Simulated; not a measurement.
Computed results, one entry a study.

```json
{"subject": "Is Re-Ti-Ti-Re stack of (111) layers a stable metal?", "lattice_ang": [[2.6848, 0.0, -0.0], [-1.3424, 2.3251, -0.0], [-0.0, -0.0, 38.118]], "atoms": [["Re", 1.0, 1.0, 0.1453], ["Ti", 0.3333, 0.6667, 0.2071], ["Ti", 0.6667, 0.3333, 0.2693], ["Re", 0.0, 0.0, 0.3311]], "method": "DFT PBEsol, scalar-relativistic, plane waves, PAW; PAW set soft_1", "program": "unnamed code", "settings_of_one_run": "cutoff 420 eV, 9×9×1 k-mesh, Methfessel-Paxton occupations, smearing width 0.2 eV, 3×3×1 q-mesh, PAW set soft 1", "cost": "7 runs, 34 min in all on 4 threads of Arm Neoverse N1, shared host (the runs of this entry)", "notes": "Values taken over the cell’s volume include its vacuum. The program’s warnings: eigensolver not converged, symmetry narrowed by fft grid and vibrations at or below zero. No spin–orbit coupling, which matters for Re. The structure is a hand-built model. The structure was built by hand as an ordered model, and its stability against other phases was not tested.", "results": {"phonon_run_of_the_rows_without_a_label_of_their_own": "PBEsol, q 3×3×1, k 9×9×1", "softest_mode_on_the_q_mesh": "-83.2 cm⁻¹ at q = (0, 0, 0)", "highest_frequency_solved_or_plainly_interpolated": "316 cm⁻¹"}}
```

[Logs are printed without paths, hosts, clocks, repeated set-up lines and the standing remarks that a program may print on its own settings, such as how far it seeks lower states.]

[Hosts, paths, dates, database ids (printed as entryN), source tags and the programs' standing remarks are cut or masked in the printed files.]
